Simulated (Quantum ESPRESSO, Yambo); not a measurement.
# GeS (puckered monolayer (GeS type)): G0W0 with Yambo, start to end, part 3 of 3

Aim: the G0W0 gap of GeS (puckered monolayer (GeS type)) on PBE, step by step.

Quantum ESPRESSO 7.5 and Yambo 5.3.0; PBE and many-body steps on it, plane waves. Known limits of the many-body steps: not at the basis limit; no spin-orbit coupling.

So far. Step 3 (Bands along the symmetry lines): The gap is 1.752 eV, +0.006 eV from the run before at this level. Step 4 (Empty states on the mesh, 4×6×1 mesh, 92 bands): On this mesh the gap is 1.875 eV. The earlier step found 1.746 eV, so this mesh misses an edge.

## (6) Screening and self-energy, 4×6×1 mesh, 92 bands, screening to 88.4 eV

Now the one-shot GW correction: screening in the RPA, then the self-energy of the levels asked for.

This step: G0W0 on PBE, plane waves, norm-conserving pseudopotentials.

File gw1.in:

```
HF_and_locXC
gw0
dyson
ppa
em1d
rim_cut
rim_w
RandQpts= 3000000
RandGvec= 100 RL
CUTGeo= "slab z"
RandGvecW= 9 RL
EXXRLvcs= 116 Ry
VXCRLvcs= 464 Ry
Chimod= "HARTREE"
% BndsRnXp
 1 | 92 |
%
NGsBlkXp= 6.5 Ry
% LongDrXp
 1 | 1 | 0 |
%
% GbndRnge
 1 | 92 |
%
DysSolver= "n"
ExtendOut
PPAPntXp= 27.21138 eV
% QPkrange
 1 | 1 | 27 | 30 |
 3 | 3 | 27 | 30 |
%
```

Launch:

```sh
$ OMP_NUM_THREADS=2 mpirun -n 4 yambo -F gw1.in -J gw1 -C gw1 > gw1.log
```

The log of the run:

```text
 Yambo, version 5.3.0

 [02] CORE Variables Setup
 =========================

  [... cell, symmetries and grids as in the set-up ...]

  [02.05] Energies & Occupations
  ==============================

  [X] === General ===
  [X] Electronic Temperature                        :  0.000000  0.000000 [eV K]
  [X] Bosonic    Temperature                        :  0.000000  0.000000 [eV K]
  [X] Finite Temperature mode                       : no
  [X] El. density                                   :  0.24486E+24 [cm-3]
  [X] Fermi Level                                   : -0.330641 [eV]

  [X] === Gaps and Widths ===
  [X] Conduction Band Min                           :  1.874564 [eV]
  [X] Valence Band Max                              :  0.000000 [eV]
  [X] Filled Bands                                  :  28
  [X] Empty Bands                                   :   29   92
  [X] Direct Gap                                    :  1.916338 [eV]
  [X] Direct Gap localized at k                     :  1
  [X] Indirect Gap                                  :  1.874564 [eV]
  [X] Indirect Gap between kpts                     :  1  3
  [X] Last valence band width                       :  1.086878 [eV]
  [X] 1st conduction band width                     :  1.756511 [eV]

 [03] Transferred momenta grid and indexing
 ==========================================

 IBZ Q-points                                      :  12
 BZ  Q-points                                      :  24

 K/Q-points units:
 rlu = crystal or reduced units; cc = cartesian coordinates; iku = interal k-units

 Q [ 1]         [rlu]:  0.000000  0.000000  0.000000
 Q [ 2]         [rlu]:  0.000000  0.166667  0.000000
 Q [ 3]         [rlu]:  0.000000  0.333333  0.000000
 Q [ 4]         [rlu]:  0.000000 -0.500000  0.000000
 Q [ 5]         [rlu]:  0.250000  0.000000  0.000000
 Q [ 6]         [rlu]:  0.250000  0.166667  0.000000
 Q [ 7]         [rlu]:  0.250000  0.333333  0.000000
 Q [ 8]         [rlu]:  0.250000 -0.500000  0.000000
 Q [ 9]         [rlu]: -0.500000  0.000000  0.000000
 Q [10]         [rlu]: -0.500000  0.166667  0.000000
 Q [11]         [rlu]: -0.500000  0.333333  0.000000
 Q [12]         [rlu]: -0.500000 -0.500000  0.000000

 [04] Coloumb potential Random Integration (RIM)
 ===============================================

 Performing RIM of v_slab

  [04.01] RIM initialization
  ==========================

  * Diagonal components only detected *

  8 x (sBL volume)        :  0.053573 [a.u.]
  sBZ random points       :  3000000
  Points outside the sBZ  :  24001885
  RL volume               :  0.160720 [a.u.]
  Integrated volume       :  0.160707 [a.u.]

  [04.02] RIM integrals
  =====================

  Gamma point sphere radius             :  0.042368 [a.u.]
  Points outside the sphere             :  2398408
  [Int_sBZ(q=0) 1/q^2]*(Vol_sBZ)^(-1/3) =:  7.432197
                                 should be <:  7.795600

  Summary of Coulomb integrals for non-metallic bands |Q|[au] RIM/Bare

  Q [1] 0.100000E-4 0.953384 * Q [2] 0.151236 0.909697
  Q [5] 0.186445 1.046990 * Q [6] 0.240071 1.038030
  Q [3] 0.302471 1.005572 * Q [7] 0.355318 1.020431
  Q [9] 0.372891 1.038940 * Q [10] 0.402393 1.032672
  Q [4] 0.453707 1.010553 * Q [11] 0.480142 1.021014
  Q [8] 0.490522 1.012606 * Q [12] 0.587280 1.012727
  Non-periodic chartesian directions : none
  Optical renormalization            :  26.45617 [au]
  Polarizability dimension           : length

 [05] Coloumb potential CutOffslab
 =================================

 Cut directionsZ
 Slab Cutoff:Z
 Symmetry test passed : yes

 [06] Dipoles
 ============

  [06.01] Setup: observables and procedures
  =========================================

  [WARNING] [x,Vnl] slows the Dipoles computation. To neglect it rename the ns.kb_pp file

 [07] Dynamic Dielectric Matrix (PPA)
 ====================================

 [WR./gw1//ndb.pp]---------------------------------------------------------------
  Brillouin Zone Q/K grids (IBZ/BZ)                :  12  24  12  24
  RL vectors                                       :   38121 [WF]
  Coulomb cutoff potential                         : slab z
  Electronic Temperature                           :  0.000000 [K]
  Bosonic    Temperature                           :  0.000000 [K]
  PPA    diel. fun.  energies                      : Perdew, Burke & Ernzerhof(X)+Perdew, Burke & Ernzerhof(C)
  wavefunctions                                    : Perdew, Burke & Ernzerhof(X)+Perdew, Burke & Ernzerhof(C)
  Global Gauge                                     : length
  X matrix size                                    :   403
  X band range                                     :    1   92
  X e/h energy range                               : -1.000000 -1.000000 [eV]
  X Time ordering                                  : R
  X Hxc Kernel                                     : HARTREE
  X Drude frequency                                :  0.000000  0.000000
  X poles                                          :  100.0000 [o/o]
  RL vectors in the sum                            :   38121
  [r,Vnl] included                                 : yes
  Field direction                                  :  0.707107E-5  0.707107E-5   0.00000
  BZ energy Double Grid                            : no
  BZ energy DbGd points                            : 0
  BZ Q point size factor                           : -1.000000
  X Optical Averaged directions                    : none

 [08] Local Exchange-Correlation + Non-Local Fock
 ================================================

 [VXC] Plane waves :  260591
 [EXS] Plane waves :   32597

 QP @ state[ 1 ] K range:  1  1
 QP @ state[ 1 ] b range:  27  30
 QP @ state[ 2 ] K range:  3  3
 QP @ state[ 2 ] b range:  27  30

 [xc] Functional : Perdew, Burke & Ernzerhof(X)+Perdew, Burke & Ernzerhof(C)
 [xc] LIBXC used to calculate xc functional
  PP Number of Atomic Species                      :  2
  NLCC RL compoments                               :  260591
  PP Number of Atomic Species                      :  2
  NLCC RL compoments                               :  260591

 [xc] E_xc :  -50.62829 [Ha]
      E_xc :  -101.2566 [Ry]

  Local XC kind (lXC) : Perdew, Burke & Ernzerhof(X)+Perdew, Burke & Ernzerhof(C)
  Non-Local XC kind (nlXC) : Hartree-Fock

  Corrections @ K [1] :  [eV]
 <27|nlXC|27> = -15.99793 -0.40696E-17 <27|lXC|27> = -13.33827 -0.37763E-15
 <28|nlXC|28> = -15.36531 -0.12588E-16 <28|lXC|28> = -13.19152  0.000000
 <29|nlXC|29> = -5.608209  0.57437E-18 <29|lXC|29> = -9.160513  0.000000
 <30|nlXC|30> = -6.518741  0.57083E-18 <30|lXC|30> = -10.77820  0.000000

  Corrections @ K [3] :  [eV]
 <27|nlXC|27> = -14.82725 -0.70942E-17 <27|lXC|27> = -12.59597  0.000000
 <28|nlXC|28> = -14.80637  0.91545E-17 <28|lXC|28> = -12.58730  0.000000
 <29|nlXC|29> = -6.899844  0.36876E-18 <29|lXC|29> = -10.64012 -0.25815E-17
 <30|nlXC|30> = -6.308192 -0.21935E-17 <30|lXC|30> = -10.30272  0.000000

 [09] Dyson equation: Newton solver
 ==================================

  [09.01] RIM-W interpolation
  ===========================

  [WARNING] RIM-W works only for 2D semiconductors with slab cutoff
  Found compatible q grid: 2D
  q_min[ 1 ]:  0.250000  0.000000  0.000000 [rlu]
   0.250000  0.000000  0.000000 [iku]
  q_min[ 2 ]:  0.000000  0.166667  0.000000 [rlu]
   0.000000  0.166667  0.000000 [iku]
  G-vectors :   9
  G-vectors loaded:   83
  Number of interpolated frequencies:  2

  Evaluating coefficients q = 0
  Evaluating coefficients q = 0

  [09.02] RIM-W integrals
  =======================

  8 x (sBL volume)        :  0.053573 [a.u.]
  sBZ random points       :  3000000
  Points outside the sBZ  :  24001885
  RL volume               :  0.160720 [a.u.]
  Integrated volume       :  0.160707 [a.u.]

  [09.03] RIM integrals
  =====================

  Comparison between head Wc = W - v averages: < Wc > [au] RIM-W/RIM

   < -Wc [Q = 1] > 0.325951E-1 0.305046E-4 * < -Wc [Q = 2] > 0.007556 0.007510
   < -Wc [Q = 3] > 0.001638 0.001624 * < -Wc [Q = 4] > 0.587850E-3 0.584249E-3
   < -Wc [Q = 5] > 0.005554 0.005366 * < -Wc [Q = 6] > 0.002984 0.002834
   < -Wc [Q = 7] > 0.001076 0.001051 * < -Wc [Q = 8] > 0.464583E-3 0.459854E-3
   < -Wc [Q = 9] > 0.100929E-2 0.987213E-3 * < -Wc [Q = 10] > 0.810154E-3 0.793477E-3
   < -Wc [Q = 11] > 0.482421E-3 0.472860E-3 * < -Wc [Q = 12] > 0.267958E-3 0.263131E-3

  Comparison between head Wc = W - v averages: < Wc > [au] RIM-W/RIM

   < -Wc [G = 1,G`=0] > 0.325951E-1 0.305046E-4 * < -Wc [G = 2,G`=0] >-0.001465 0.000000
   < -Wc [G = 3,G`=0] >-0.001465 0.000000 * < -Wc [G = 4,G`=0] >-0.610899E-5  0.00000
   < -Wc [G = 5,G`=0] >-0.610916E-5  0.00000 * < -Wc [G = 6,G`=0] > 0.112928E-3  0.00000
   < -Wc [G = 7,G`=0] > 0.112929E-3  0.00000 * < -Wc [G = 8,G`=0] >-0.10544E-09  0.0000
   < -Wc [G = 9,G`=0] >-0.12279E-09  0.0000

 [10] G0W0 (W PPA)
 =================

 [  GW  ] Bands range     :    1   92
 [GW/PPA] G damping       :  0.100000 [eV]

 QP @ state[ 1 ] K range:  1  1
 QP @ state[ 1 ] b range:  27  30
 QP @ state[ 2 ] K range:  3  3
 QP @ state[ 2 ] b range:  27  30

  Sc/G bands                                       :    1   92
  Sc/G damping                                     :  0.100000 ev
  Sc bands terminator                              : no
  Sx RL components                                 :   32597

  QP @ state[ 1 ] K range                          :  1  1
  QP @ state[ 1 ] b range                          :  27  30
  QP @ state[ 2 ] K range                          :  3  3
  QP @ state[ 2 ] b range                          :  27  30
  GF energies kind                                 : Perdew, Burke & Ernzerhof(X)+Perdew, Burke & Ernzerhof(C)
  GF WF`s kind                                     : Perdew, Burke & Ernzerhof(X)+Perdew, Burke & Ernzerhof(C)
  Xs energies kind                                 : Perdew, Burke & Ernzerhof(X)+Perdew, Burke & Ernzerhof(C)
  Xs WF`s kind                                     : Perdew, Burke & Ernzerhof(X)+Perdew, Burke & Ernzerhof(C)

 [14] Game Over & Game summary
```

This step gave:

```yaml
g0w0_gap_on_the_points_computed: 3.207 eV
starting_gap_on_the_mesh: 1.875 eV
k_of_the_valence_top: 0, 0, 0
k_of_the_conduction_bottom: 0, 0, 0
least_direct_g0w0_gap_on_the_computed_points: 3.207 eV
z_at_the_valence_top: 0.7532
z_at_the_conduction_bottom: 0.7879
```

The gap on the mesh goes from 1.87 eV to 3.21 eV, a correction of +1.33 eV. The start differs from the 1.75 eV found before because the two sample other k points.

Limits: finite bands, cutoff and mesh; no spin-orbit coupling. v1 is the top filled band, c1 the lowest empty one. Levels before and after the correction, in eV, zero at the valence-band top of each column:

```tsv
	conduction bottom	valence top
Kohn-Sham	1.87	0.00
G0W0	3.21	0.00
```

```tsv
	level	energy (eV)
Kohn-Sham	Γ v2	-1.423
Kohn-Sham	Γ v1	0.000
Kohn-Sham	Γ c1	1.916
Kohn-Sham	Γ c2	3.002
G0W0	Γ v2	-1.410
G0W0	Γ v1	0.000
G0W0	Γ c1	3.207
G0W0	Γ c2	4.480
```

## (7) Where the time went

Times are wall times on the hardware named with each run, good to a factor of about two.

```tsv
step	time	memory (GiB)
ground state	67 s	2.8
bands along the symmetry lines	21 s	2.0
empty states on the mesh	35 s	1.8
```

## (8) Results

```json
{
  "PBE gap": "1.75 eV, indirect",
  "G0W0 gap on the mesh": "3.21 eV",
  "G0W0 gap over the zone (rigid shift)": "3.08 eV",
  "GW settings": "4×6×1 mesh, 92 bands, screening to 88.4 eV, Godby-Needs plasmon pole",
  "known limits": "not at the basis limit; no spin-orbit coupling"
}
```

**Reading.** G0W0 moves the gap on the mesh from 1.87 eV to 3.21 eV (+1.33 eV), with Z of 0.75 and 0.79 at the edges. The mesh misses the band edges by 0.13 eV in all; a rigid shift gives 3.08 eV for the zone. Only 2 of the mesh's irreducible points were corrected, so a valley elsewhere could overtake. The dearest step here is «screening and self-energy». Bands and cutoff are finite, so the gap is not at the basis limit. The miss can reach some tenths of an eV and take either sign; the mesh is an error of its own. In the G0W0 run levels were corrected at 2 k points alone, so a gap called «on the mesh» is the least over those, and an edge elsewhere would be missed. A denser mesh or path gives a starting gap of 1.75 eV: the GW mesh misses a band edge, so its gaps are not the fundamental one. The many-body steps are scalar-relativistic: spin-orbit coupling is not in them.

[Paths, hosts, dates, memory and timing lines, banners, echoed tables and standing remarks are left out of the program output.]

[Logs are printed without paths, hosts, clocks, repeated set-up lines and the standing remarks that a program may print on its own settings, such as how far it seeks lower states.]

[Runs of the session that timed out or met a known fault of the program may be left out.]

[Hosts, paths, dates, database ids (printed as entryN), source tags and the programs' standing remarks are cut or masked in the printed files.]
